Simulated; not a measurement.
Some values are withheld and marked by numbers in brackets.

```cif
data_p
_symmetry_space_group_name_H-M 'P 1'
_symmetry_Int_Tables_number 1
_cell_length_a 4.3201
_cell_length_b 3.3062
_cell_length_c 44.9381
_cell_angle_alpha 90.000
_cell_angle_beta 90.000
_cell_angle_gamma 90.000
_cell_volume 641.85
loop_
_atom_site_label
_atom_site_type_symbol
_atom_site_fract_x
_atom_site_fract_y
_atom_site_fract_z
_atom_site_occupancy
P1 P 0.07942 0.00000 0.41947 1
P2 P 0.42269 0.50000 0.41948 1
P3 P 0.92340 0.00000 0.46719 1
P4 P 0.57865 0.50000 0.46720 1
P5 P 0.07660 0.50000 0.53281 1
P6 P 0.42135 0.00000 0.53280 1
P7 P 0.92058 0.50000 0.58053 1
P8 P 0.57731 0.00000 0.58052 1
_calc_subject 'The black phosphorene bilayer (AB) between two gates'
_calc_method 'plane-wave DFT, PBE-D3(BJ), built-in PAW (and 1 further level or step)'
_calc_program 'unnamed code'
_calc_settings_of_one_run 'cutoff 420 eV, 24×32×1 k-mesh, Fermi-Dirac occupations, smearing width 0.05 eV, 2 layers, stack black phosphorene bilayer (AB), gates two, alike, added electrons 0, distance from the layer to a gate 5 Å'
_calc_cost '12 runs, 34 min in all on 4 threads of Arm Neoverse V1, shared host (the runs of this entry)'
_calc_notes 'The program’s warnings: xc potential rough in thin density.'
_calc_gap_with_uncharged_gates '0.106 eV'
_calc_gate_voltage_at_15x1e13_holes_per_cm2 '[1]'
_calc_gate_voltage_at_15x1e13_electrons_per_cm2 '+5.21 V'
_calc_total_capacitance_near_11p5x1e13_holes_per_cm2 '4.32 µF/cm²'
```

**Question.** What are the withheld values?

[1] gate voltage at 15×10¹³ holes per cm² (black phosphorene bilayer, AB): -5.77 V. Putting 15×10¹³ holes per cm² on the layer takes -5.77 V on the gates; how far the Fermi level moves against the bands is taken for single layers without spin and with an even electron count alone.

[Logs are printed without paths, hosts, clocks, repeated set-up lines and the standing remarks that a program may print on its own settings, such as how far it seeks lower states.]

[Hosts, paths, dates, database ids (printed as entryN), source tags and the programs' standing remarks are cut or masked in the printed files.]

[Maps of the electrostatic potential energy from the program leave out the sawtooth potential of an applied field or a dipole correction, so their vacuum need not be flat; planar profiles and work functions include it.]
